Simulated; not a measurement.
**Magnetoresistance across the layers: Cu(100) / 4 Ni(100) / 1 Cu(100) / 4 Ni(100) / Cu(100)**

Wanted: ballistic GMR of Cu(100) / 4 Ni(100) / 1 Cu(100) / 4 Ni(100) / Cu(100) and its neighbours in thickness.

Program: an electronic-structure code. Level of theory: plane-wave DFT, PBE, PAW files, collinear spin; ballistic transport by layer matching (Landauer), zero bias; PAW set soft_1. Results are calculated unless marked as measured.

## (1) Starting point

The cell holds 20 atoms: 12 Cu and 8 Ni. Its edges and angles: a = 2.556 Å, b = 2.556 Å, c = 35.085 Å, α = 90.0°, β = 90.0°, γ = 90.0°. It derives from Cu and Ni. Regions: lead, 11 atoms (11 Cu); films, 9 atoms (8 Ni and 1 Cu). The structure is stacked along c, and the current runs across the ab planes.

## (2) Parallel, 1-layer spacer

Two magnetic films with parallel starting moments sit in the lead. A narrow smearing and a dense mesh are used since the coupling energy is a small difference of large numbers. Energies from -0.27 to 0.27 eV in steps of 0.036 eV cover the slope of the Fermi function at 300 K, so the program can form a conductance.

input.yaml reads:

```yaml
crystal:
  lattice:
    - [2.5561627297, 0.0, 0.0]
    - [0.0, 2.5561627297, 0.0]
    - [0.0, 0.0, 35.0853145814]
  atoms:
    - { symbol: Cu, position: [0.0, 0.0, 0.0257583553] }
    - { symbol: Cu, position: [0.5, 0.5, 0.077275066] }
    - { symbol: Cu, position: [0.0, 0.0, 0.1287917767] }
    - { symbol: Cu, position: [0.5, 0.5, 0.1803084873] }
    - { symbol: Cu, position: [0.0, 0.0, 0.231825198] }
    - { symbol: Ni, position: [0.5, 0.5, 0.2814460203], spin: 1.0 }
    - { symbol: Ni, position: [0.0, 0.0, 0.3291709543], spin: 1.0 }
    - { symbol: Ni, position: [0.5, 0.5, 0.3768958883], spin: 1.0 }
    - { symbol: Ni, position: [0.0, 0.0, 0.4246208223], spin: 1.0 }
    - { symbol: Cu, position: [0.5, 0.5, 0.4742416447] }
    - { symbol: Ni, position: [0.0, 0.0, 0.523862467], spin: 1.0 }
    - { symbol: Ni, position: [0.5, 0.5, 0.571587401], spin: 1.0 }
    - { symbol: Ni, position: [0.0, 0.0, 0.619312335], spin: 1.0 }
    - { symbol: Ni, position: [0.5, 0.5, 0.667037269], spin: 1.0 }
    - { symbol: Cu, position: [0.0, 0.0, 0.7166580913] }
    - { symbol: Cu, position: [0.5, 0.5, 0.768174802] }
    - { symbol: Cu, position: [0.0, 0.0, 0.8196915127] }
    - { symbol: Cu, position: [0.5, 0.5, 0.8712082233] }
    - { symbol: Cu, position: [0.0, 0.0, 0.922724934] }
    - { symbol: Cu, position: [0.5, 0.5, 0.9742416447] }
magnetization:
  spin_polarized: true
kpoints:
  mp_grid: { grid: [16, 16, 1] }
hamiltonian:
  xc: pbe
  pseudopotentials: { kind: paw, paw: { folder: soft_1 } }
scf:
  occupations: { method: fermi_dirac, width: 0.05 }
output:
  transmission:
    leads: [[0, 1]]
    kmesh: [24, 24]
    e_range: [-0.27, 0.27]
    de: 0.036
  write_potential: true
  write_density: true
  volumetric_format: npy
```

Command:

```bash
dft run input.yaml --threads 8 --pin off --max-ram 15360MiB --backend cpu --events-out ev --progress --plain --runs-dir out
```

Numbers of over 12 decimals in the logs are rounded to 6 here.

The program printed:

```text
Engine: dft, x86_64-unknown-linux-gnu
Pseudopotentials: kind: paw
Pseudopotential: Cu, paw, valence charge 19, recommended cutoff 420 eV (normal), soft_1/Cu.paw
Pseudopotential: Ni, paw, valence charge 18, recommended cutoff 420 eV (normal), soft_1/Ni.paw
Functional definition: PBE
  parameter kappa = 0.804
  parameter beta = 0.066725
  exchange = pbe_x(kappa = kappa, mu = beta*pi^2/3)
  correlation = pbe_c(beta = beta)
Crystal: 20 atoms, lattice volume = 229.246 Å³
Basis set: ecut = 420 eV, 4497 PW (Γ)
Bands: 228, of which v1, the nominal top of the filled ones, is band 186 counted from 1 (185 counted from 0)
Symmetry: 16 space group operations
Space group: P4/mmm (ITA 123), of the structure as read, at distance tolerance 6.1e-5 Å
Magnetic group: BNS 123.339 (UNI 999), of the structure as read, at distance tolerance 6.1e-5 Å
k-points: 45 of 256
Non-local potential: Cu, projectors of the file, l = 0: 3, l = 1: 2, l = 2: 3, l = 3: 1
Non-local potential: Ni, projectors of the file, l = 0: 3, l = 1: 2, l = 2: 3, l = 3: 1
PAW form: soft (Blöchl's): semilocal exchange-correlation on the pseudo side does not see the compensation charge
PAW one-centre angular grid: Cu, 590 points (default); XC on 64 Gauss nodes
PAW one-centre angular grid: Ni, 590 points (default); XC on 64 Gauss nodes
Initial density: superposition of atomic densities (chi_scale 0.1, normalization cell)
Starting moments: Σ|m| = 8 μB on 8 of 20 sites
Initial wavefunctions: pseudopotential atomic-orbital guess
Functional: x = pbe(κ = 0.804, μ = 0.219515), c = pbe(β = 0.066725)
SCF iter   1: F=—  HF=-126223.488176 eV  |F-HF|=—  |Δ(HF+E_count)|=         —  Δρ=2.08e-1 (↑1.79e-1 ↓2.08e-1)  dr2=1.93e3  dr2_m=1.27e1  M=0.819 μB ∫|m|=1.055 μB  β_m=0.30  ethr=3.10e-3  ⟨swp⟩=4.5  Hψ=62355  notcnv=0  defer=684
Mixer restart at iter 1: flushing history
preconditioner: auto → Kerker (q_TF=auto, 2.958 Å⁻¹)  [metal: Δε(μ)=0.002 eV  Ē_g=8.893 eV  σ=0.050 eV  W_gap=0.01  n_scr=108 (ndim 8)  ℏωp=35.7 eV  f_vac=0.000  D(μ)=33.90/eV (n_scr^D=500)]
spin=Collinear: Kerker preconditioning applied to the charge; magnetization (m = ρ↑ − ρ↓) channel mixes plain (no charge-response kernel on spin).
SCF iter   2: F=—  HF=-126224.655966 eV  |F-HF|=—  |Δ(HF+E_count)|=    1.17e0  Δρ=4.07e-2 (↑4.07e-2 ↓3.27e-2)  dr2=1.06e2  dr2_m=3.69e-1  M=4.137 μB ∫|m|=4.538 μB  β_m=0.29  ethr=3.10e-3  ⟨swp⟩=3.7  Hψ=47333  notcnv=0  defer=2518
SCF iter   3: F=—  HF=-126219.700993 eV  |F-HF|=—  |Δ(HF+E_count)|=    4.95e0  Δρ=6.75e-2 (↑4.05e-2 ↓6.75e-2)  dr2=4.73e2  dr2_m=2.38e0  M=2.145 μB ∫|m|=2.457 μB  β_m=0.18  ethr=3.10e-3  ⟨swp⟩=2.0  Hψ=32776  notcnv=0  defer=2645  recentre
SCF iter   4: F=—  HF=-126220.935162 eV  |F-HF|=—  |Δ(HF+E_count)|=    1.23e0  Δρ=2.32e-2 (↑1.81e-2 ↓2.32e-2)  dr2=1.91e2  dr2_m=4.19e-1  M=2.822 μB ∫|m|=3.208 μB  β_m=0.27  ethr=3.10e-3  ⟨swp⟩=2.0  Hψ=25269  notcnv=0  defer=2653
SCF iter   5: F=—  HF=-126220.256106 eV  |F-HF|=—  |Δ(HF+E_count)|=   6.79e-1  Δρ=1.43e-2 (↑1.01e-2 ↓1.43e-2)  dr2=1.35e2  dr2_m=6.11e-2  M=2.458 μB ∫|m|=2.896 μB  β_m=0.27  ethr=3.10e-3  ⟨swp⟩=2.6  Hψ=30806  notcnv=0  defer=2686
SCF iter   6: F=—  HF=-126219.971157 eV  |F-HF|=—  |Δ(HF+E_count)|=   2.85e-1  Δρ=1.79e-2 (↑1.01e-2 ↓1.79e-2)  dr2=3.82e0  dr2_m=2.46e-1  M=3.942 μB ∫|m|=4.471 μB  β_m=0.28  ethr=3.10e-3  ⟨swp⟩=2.5  Hψ=28280  notcnv=0  defer=2686
SCF iter   7: F=—  HF=-126219.936895 eV  |F-HF|=—  |Δ(HF+E_count)|=   3.43e-2  Δρ=1.02e-2 (↑7.07e-3 ↓1.02e-2)  dr2=9.35e0  dr2_m=9.88e-2  M=3.879 μB ∫|m|=4.452 μB  β_m=0.34  ethr=1.03e-3  ⟨swp⟩=2.0  Hψ=26559  notcnv=0  defer=2686
SCF iter   8: F=—  HF=-126219.858599 eV  |F-HF|=—  |Δ(HF+E_count)|=   7.83e-2  Δρ=5.98e-3 (↑5.98e-3 ↓5.90e-3)  dr2=4.51e-1  dr2_m=8.09e-3  M=4.241 μB ∫|m|=4.941 μB  β_m=0.33  ethr=1.03e-3  ⟨swp⟩=2.0  Hψ=21303  notcnv=0  defer=2688
SCF iter   9: F=—  HF=-126219.833555 eV  |F-HF|=—  |Δ(HF+E_count)|=   2.50e-2  Δρ=2.84e-3 (↑2.84e-3 ↓1.45e-3)  dr2=2.33e-1  dr2_m=2.86e-3  M=4.249 μB ∫|m|=4.978 μB  β_m=0.45  ethr=1.21e-4  ⟨swp⟩=2.0  Hψ=28745  notcnv=0  defer=2693
[...]
SCF iter  18: F=—  HF=-126219.839439 eV  |F-HF|=—  |Δ(HF+E_count)|=   1.37e-6  Δρ=4.17e-5 (↑2.96e-5 ↓4.17e-5)  dr2=3.59e-5  dr2_m=2.20e-7  M=4.362 μB ∫|m|=5.115 μB  β_m=0.52  ethr=6.23e-9  ⟨swp⟩=2.1  Hψ=26422  notcnv=0  defer=2693
SCF iter  19: F=—  HF=-126219.839439 eV  |F-HF|=—  |Δ(HF+E_count)|=   3.74e-7  Δρ=4.09e-5 (↑2.77e-5 ↓4.09e-5)  dr2=6.04e-5  dr2_m=3.14e-7  M=4.362 μB ∫|m|=5.115 μB  β_m=0.51  ethr=6.23e-9  ⟨swp⟩=1.0  Hψ=20520  notcnv=0  defer=2693
SCF iter  20: F=—  HF=-126219.839439 eV  |F-HF|=—  |Δ(HF+E_count)|=   2.14e-7  Δρ=2.90e-5 (↑2.63e-5 ↓2.90e-5)  dr2=1.84e-5  dr2_m=1.30e-7  M=4.362 μB ∫|m|=5.115 μB  β_m=0.36  ethr=6.23e-9  ⟨swp⟩=1.0  Hψ=20520  notcnv=0  defer=2693
SCF iter  21: F=—  HF=-126219.839439 eV  |F-HF|=—  |Δ(HF+E_count)|=   5.03e-7  Δρ=9.81e-6 (↑6.85e-6 ↓9.81e-6)  dr2=2.64e-6  dr2_m=3.72e-8  M=4.362 μB ∫|m|=5.116 μB  β_m=0.34  ethr=4.96e-9  ⟨swp⟩=1.0  Hψ=20520  notcnv=0  defer=2693
SCF iter  22: F=—  HF=-126219.839439 eV  |F-HF|=—  |Δ(HF+E_count)|=   4.96e-8  Δρ=3.39e-6 (↑3.04e-6 ↓3.39e-6)  dr2=9.06e-8  dr2_m=1.15e-8  M=4.362 μB ∫|m|=5.116 μB  β_m=0.36  ethr=7.11e-10  ⟨swp⟩=1.0  Hψ=20520  notcnv=0  defer=2693
SCF iter  23: F=—  HF=-126219.839439 eV  |F-HF|=—  |Δ(HF+E_count)|=   4.13e-9  Δρ=3.45e-6 (↑1.87e-6 ↓3.45e-6)  dr2=8.94e-8  dr2_m=9.28e-9  M=4.362 μB ∫|m|=5.116 μB  β_m=0.61  ethr=2.44e-11  ⟨swp⟩=2.1  Hψ=24345  notcnv=0  defer=2693
SCF iter  24: F=—  HF=-126219.839439 eV  |F-HF|=—  |Δ(HF+E_count)|=   2.51e-8  Δρ=4.40e-6 (↑3.45e-6 ↓4.40e-6)  dr2=3.43e-7  dr2_m=1.14e-9  M=4.362 μB ∫|m|=5.116 μB  β_m=0.46  ethr=2.40e-11  ⟨swp⟩=2.0  Hψ=29131  notcnv=0  defer=2693  recentre
SCF iter  25: F=—  HF=-126219.839439 eV  |F-HF|=—  |Δ(HF+E_count)|=   8.99e-9  Δρ=1.06e-6 (↑8.88e-7 ↓1.06e-6)  dr2=7.00e-8  dr2_m=1.72e-10  M=4.362 μB ∫|m|=5.116 μB  β_m=0.41  ethr=2.40e-11  ⟨swp⟩=2.0  Hψ=28826  notcnv=0  defer=2693
SCF iter  26: F=—  HF=-126219.839439 eV  |F-HF|=—  |Δ(HF+E_count)|=  7.28e-11  Δρ=2.10e-6 (↑8.12e-7 ↓2.10e-6)  dr2=1.21e-7  dr2_m=1.24e-9  M=4.362 μB ∫|m|=5.116 μB  β_m=0.42  ethr=1.88e-11  ⟨swp⟩=1.0  Hψ=20520  notcnv=0  defer=2693
SCF iter  27: F=-126219.839439 eV  HF=-126219.839439 eV  |F-HF|=1.12e-8  |Δ(HF+E_count)|=  4.37e-10  Δρ=1.21e-6 (↑5.07e-7 ↓1.21e-6)  dr2=1.15e-8  dr2_m=3.35e-10  M=4.362 μB ∫|m|=5.116 μB  ethr=1.88e-11  ⟨swp⟩=7.7  Hψ=82509  notcnv=0
SCF 1 converged in 27 iterations: F = -126219.839439 eV  dr2 = 1.15e-8
  greatest PAW one-centre occupation: 1.001 electrons in one spin orbital (limit 2), on the Ni atom at site 10 (counted from 0), in its partial waves of l = 1
transmission: 933 of 9282 steps passed
transmission: 1863 of 9282 steps passed
[...]
transmission: 9282 of 9282 steps passed
SCF converged after 27 iterations
Magnetization: 4.3621 μB (188.1810 up, 183.8190 down)
Absolute magnetization: 5.1311 μB (∫|ρ↑−ρ↓|, with the PAW one-centre terms)
Spin contamination: 0.1652 ħ² per cell (⟨S²⟩ above its minimum at these occupations)
Per-site moments (μB) at R_I (Å): [(0.00154746, 1.054417), (0.00112208, 1.054417), (0.001244, 1.054417), (-0.00333052, 1.054417), (-0.00202416, 1.035197), (0.460276, 1.016354), (0.674500, 1.016354), (0.681867, 1.016354), (0.508045, 1.016354), (0.012887, 1.035197), (0.508045, 1.016354), (0.681867, 1.016354), (0.674500, 1.016354), (0.460276, 1.016354), (-0.00202416, 1.035197), (-0.00333052, 1.054417), (0.001244, 1.054417), (0.00112208, 1.054417), (0.00154746, 1.054417), (0.00156984, 1.054417)]
Free energy (F): -126219.839439 eV
Harris-Foulkes:  -126219.839439 eV  (|F-HF|=1.12e-8)
Internal energy: -126219.697208 eV  (E = F + TS)
E sigma→0 (E₀):  -126219.768324 eV
Entropy (-TS):   -0.142231 eV (-7.112 meV/atom)
Fermi energy:    16.861604 eV
--- Per-component energies (eV) ---
  E_band       = -6729.031796
  E_kinetic    = 5855.780978
  E_local      = -76248.718698  (includes V_loc(G=0)·N_el)
  E_nonlocal   = 9735.215706
  E_hartree    = 34921.218246
  E_xc         = -1730.661256
  E_vxc        = -2233.790311  (∫ρ·V_xc dr)
  E_paw        = -35029.123862  (= ΣΔE_a)
  E_vpaw       = -13679.975266  (= ΣTr[D̂ρ^β])
  E_aug_tail   = 0.019279  (compensation charges beyond the density's cutoff)
  E_ewald      = -63723.427602
  E_smearing   = -0.142231  (= −TS)
  E_closure    = 0.000000  (closes the sum)
  Σ components = -126219.839439   (vs F -126219.839439, Δ=0.00e0)
--- Band table (eV; the first three rows and the last of 90) ---
  k-point 0 ↑: bands = [... 182 lower, 15.8794, 15.8794, 15.9187, 16.0535, 16.0535, 16.2351, 16.2665, 16.3089, ... 38 higher]
  k-point 1 ↑: bands = [... 182 lower, 15.8505, 16.0054, 16.0667, 16.1127, 16.1651, 16.1937, 16.2361, 16.2403, ... 38 higher]
  k-point 2 ↑: bands = [... 182 lower, 15.8316, 15.9335, 15.9367, 16.0656, 16.0809, 16.1263, 16.2023, 16.2832, ... 38 higher]
  k-point 44 ↓: bands = [... 182 lower, 18.8722, 18.8722, 18.8947, 18.8947, 19.7846, 19.7846, 19.8480, 19.8480, ... 38 higher]
--- Transmission ---
  basis      : 61 plane waves across, 51 finite elements along
  points     : 91, standing for a mesh of 24 x 24
  filling    : by the input's occupations and mesh, since the crystals that have channels conduct as metals do. If one of these is a semiconductor, that mesh has misplaced its level
  energies   : 16 from -0.270000 to 0.270000 eV about the Fermi level, 0.036000 eV apart; the leads are filled to 0.000000 eV, and channels, transmission and decay are at 0.018000 eV
  crystal 0  : Cu1, at the sites [0, 1], period 1.8075 Å, over 19.88 Å; its Hamiltonian steps by up to 0.8 meV
    offset         : up to 0.0000 Å between an atom of the period and one for which it stands
    filled         : 8.4 meV under the level at which it is neutral
    channels       : 9.114583e-1 up, 9.114583e-1 down
    conductance    : 1.0824e15 S/m² at 300 K; may be off by some 0.0 % by where its bands' edges are placed, 4.5 % from the k-mesh, 0.1 % from the distance to neutral
    slowest decay  : 0.0818 /Å at (0.4583, 0.3750)
  junction   : crystal 0 to crystal 0, -0.70 to 32.58 Å
    transmission   : 7.644863e-1 up, 5.545476e-1 down
    conductance    : 7.7450e14 S/m² at 300 K (7.7697e14 on every other point, 7.7425e14 on every other energy)
    error estimate : 0.0 % from the energy spacing and 0.0 % from band edges of the leads and from resonances (wavevectors taken as independent; lower de), 3.8 % from the k-mesh, 0.4 % from the steps of its leads' Hamiltonians or their offsets (lay more layers), 0.1 % from the distance to neutral
    resistance     : 2.8269e-4 Ω µm² beyond half of each lead's own
```

It took 3.7 min on 8 threads of Intel Xeon Platinum 8375C at 2.90GHz (Ice Lake), shared host; peak memory 4.5 GiB; 26 min of CPU time.

The column dr2 measures how far the density is from self-consistency, as an energy; F and HF (Harris–Foulkes) agree once it is small.

Numbers from this step:

| Item | Value |
| --- | --- |
| free energy | -126219.8394 eV |
| energy at zero smearing | -126219.7683 eV |
| Fermi energy | 16.86 eV |
| magnetization | 4.362 μB |
| absolute magnetization | 5.131 μB |
| cell area | 6.534 Å² |
| step of the lead's potential | 0.8 meV |
| ballistic conductance of the lead | 1.08e15 S/m² |
| estimated errors of the lead's conductance | 0, 4.5, 0.1 % (band edges, k-mesh, distance from neutral) |
| lead conductance per cell | 0.9128 G₀ |
| conductance of the junction | 7.74e14 S/m² |
| junction conductance per cell | 0.6531 G₀ |
| estimated errors of the junction's conductance | 0, 0, 3.8, 0.4, 0.1 % (energy step, band edges, k-mesh, leads' steps, distance from neutral) |
| area resistance that the stack adds (contact term taken off, spin by spin) | 0.2827 fΩ m² |

Per spin. The transmission, zone mean by energy, zero at the Fermi level:

```tsv
energy (eV)	T up	T down
-0.270	0.679	0.434
-0.234	0.682	0.480
-0.198	0.672	0.514
-0.162	0.700	0.501
-0.126	0.730	0.592
-0.090	0.745	0.536
-0.054	0.755	0.534
-0.018	0.760	0.549
0.018	0.764	0.555
0.054	0.769	0.546
0.090	0.772	0.526
0.126	0.770	0.566
0.162	0.779	0.561
0.198	0.777	0.579
0.234	0.789	0.620
0.270	0.794	0.647
```

Per spin. Open channels, zone mean, lead up = lead down against energy, zero at the Fermi level:

```tsv
energy (eV)	open channels, zone mean, lead up = lead down
-0.270	0.877
-0.234	0.863
-0.198	0.863
-0.162	0.891
-0.126	0.898
-0.090	0.898
-0.054	0.911
-0.018	0.911
0.018	0.911
0.054	0.925
0.090	0.925
0.126	0.939
0.162	0.939
0.198	0.939
0.234	0.939
0.270	0.939
```

Transmission over k1 and k2. At -0.0180 eV from the Fermi level (the log's summary may quote the solved energy on the other side of it), spin up.

log10 of the mean of each cell; the least values stand at a floor. Values, 12 rows by 16 columns:
```
-6.0 -1.8 -0.5 -0.3 -0.4 -0.3 -0.3 -0.1  0.0 -0.2 -0.3 -0.4 -0.3 -0.4 -0.7 -2.1
-3.8 -0.3  0.0  0.0  0.0  0.0  0.0  0.0  0.0  0.0  0.0  0.0  0.0  0.0 -0.1 -0.6
-4.4 -0.2  0.0  0.0  0.0  0.0  0.0  0.0  0.0  0.0  0.0  0.0  0.0  0.0  0.0 -0.5
-5.0 -0.2  0.0  0.0  0.0  0.0  0.0  0.0  0.0  0.0  0.0  0.0  0.0  0.0  0.0 -0.5
-3.8 -0.2  0.0  0.0  0.0  0.0  0.0  0.0  0.0  0.0  0.0  0.0  0.0  0.0  0.0 -0.5
-0.5  0.0  0.0  0.0  0.0  0.0  0.0  0.0  0.0  0.0  0.0  0.0  0.0  0.0  0.0  0.0
-0.8 -0.1  0.0  0.0  0.0  0.0  0.0  0.0  0.0  0.0  0.0  0.0  0.0  0.0  0.0 -0.2
-4.5 -0.2  0.0  0.0  0.0  0.0  0.0  0.0  0.0  0.0  0.0  0.0  0.0  0.0  0.0 -0.5
-6.0 -0.3  0.0  0.0  0.0  0.0  0.0  0.0  0.0  0.0  0.0  0.0  0.0  0.0  0.0 -0.6
-3.7 -0.2  0.0  0.0  0.0  0.0  0.0  0.0  0.0  0.0  0.0  0.0  0.0  0.0  0.0 -0.5
-6.0 -0.7 -0.1  0.0  0.0  0.0  0.0  0.0  0.0  0.0  0.0  0.0  0.0  0.0 -0.2 -1.0
-6.0 -6.0 -3.8 -3.6 -6.0 -4.7 -3.8 -0.5 -0.3 -0.8 -4.3 -5.0 -4.4 -3.5 -6.0 -6.0
```
Columns: k1 (b1) from -0.5 to 0.458; rows upwards: k2 (b2) from -0.5 to 0.458.

Open channels over k1 and k2. At -0.0180 eV from the Fermi level (the log's summary may quote the solved energy on the other side of it), spin up.

Ten even steps from '_' (0.00) to '@' (2.00):
```
________++++++++++++++++++++++++++++++++++______
____++++++++++++++++++++++++++++++++++++++++++__
____++++++++++++++++++++++++++++++++++++++++++__
__++++++++++++++++++++++++++++++++++++++++++++++
__++++++++++++++++++++++++++++++++++++++++++++++
__++++++++++++++++++++++++++++++++++++++++++++++
__++++++++++++++++++++++++++++++++++++++++++++++
@@++++++++++++++++++++++++++++++++++++++++++++++
@@++++++++++++++++++++++++++++++++++++++++++++++
__++++++++++++++++++++++++++++++++++++++++++++++
__++++++++++++++++++++++++++++++++++++++++++++++
__++++++++++++++++++++++++++++++++++++++++++++++
__++++++++++++++++++++++++++++++++++++++++++++++
__++++++++++++++++++++++++++++++++++++++++++++++
@@++++++++++++++++++++++++++++++++++++++++++++++
@@++++++++++++++++++++++++++++++++++++++++++++++
__++++++++++++++++++++++++++++++++++++++++++++++
__++++++++++++++++++++++++++++++++++++++++++++++
__++++++++++++++++++++++++++++++++++++++++++++++
__++++++++++++++++++++++++++++++++++++++++++++++
____++++++++++++++++++++++++++++++++++++++++++__
____++++++++++++++++++++++++++++++++++++++++++__
________++++++++++++++++++++++++++++++++++______
________________@@@@__________@@@@______________
```
Columns: k1 (b1) from -0.5 to 0.458; rows upwards: k2 (b2) from -0.5 to 0.458.

The lead's potential steps by 0.8 meV from period to period, small in itself. The program estimates the junction's conductance to 3.8 % from the k-mesh, 0.1 % from the leads' distance from neutral and 0.4 % from their steps.

By hand: 1/G − 1/G_lead = 1/0.7745 − 1/1.082 = 0.367 fΩ m² with G in 10¹⁵ S/m²; the program, which takes the two spins apart, gives 0.283.

[end of part 1 of 3]

[Logs are printed without paths, hosts, clocks, repeated set-up lines and the standing remarks that a program may print on its own settings, such as how far it seeks lower states.]

[Hosts, paths, dates, database ids (printed as entryN), source tags and the programs' standing remarks are cut or masked in the printed files.]
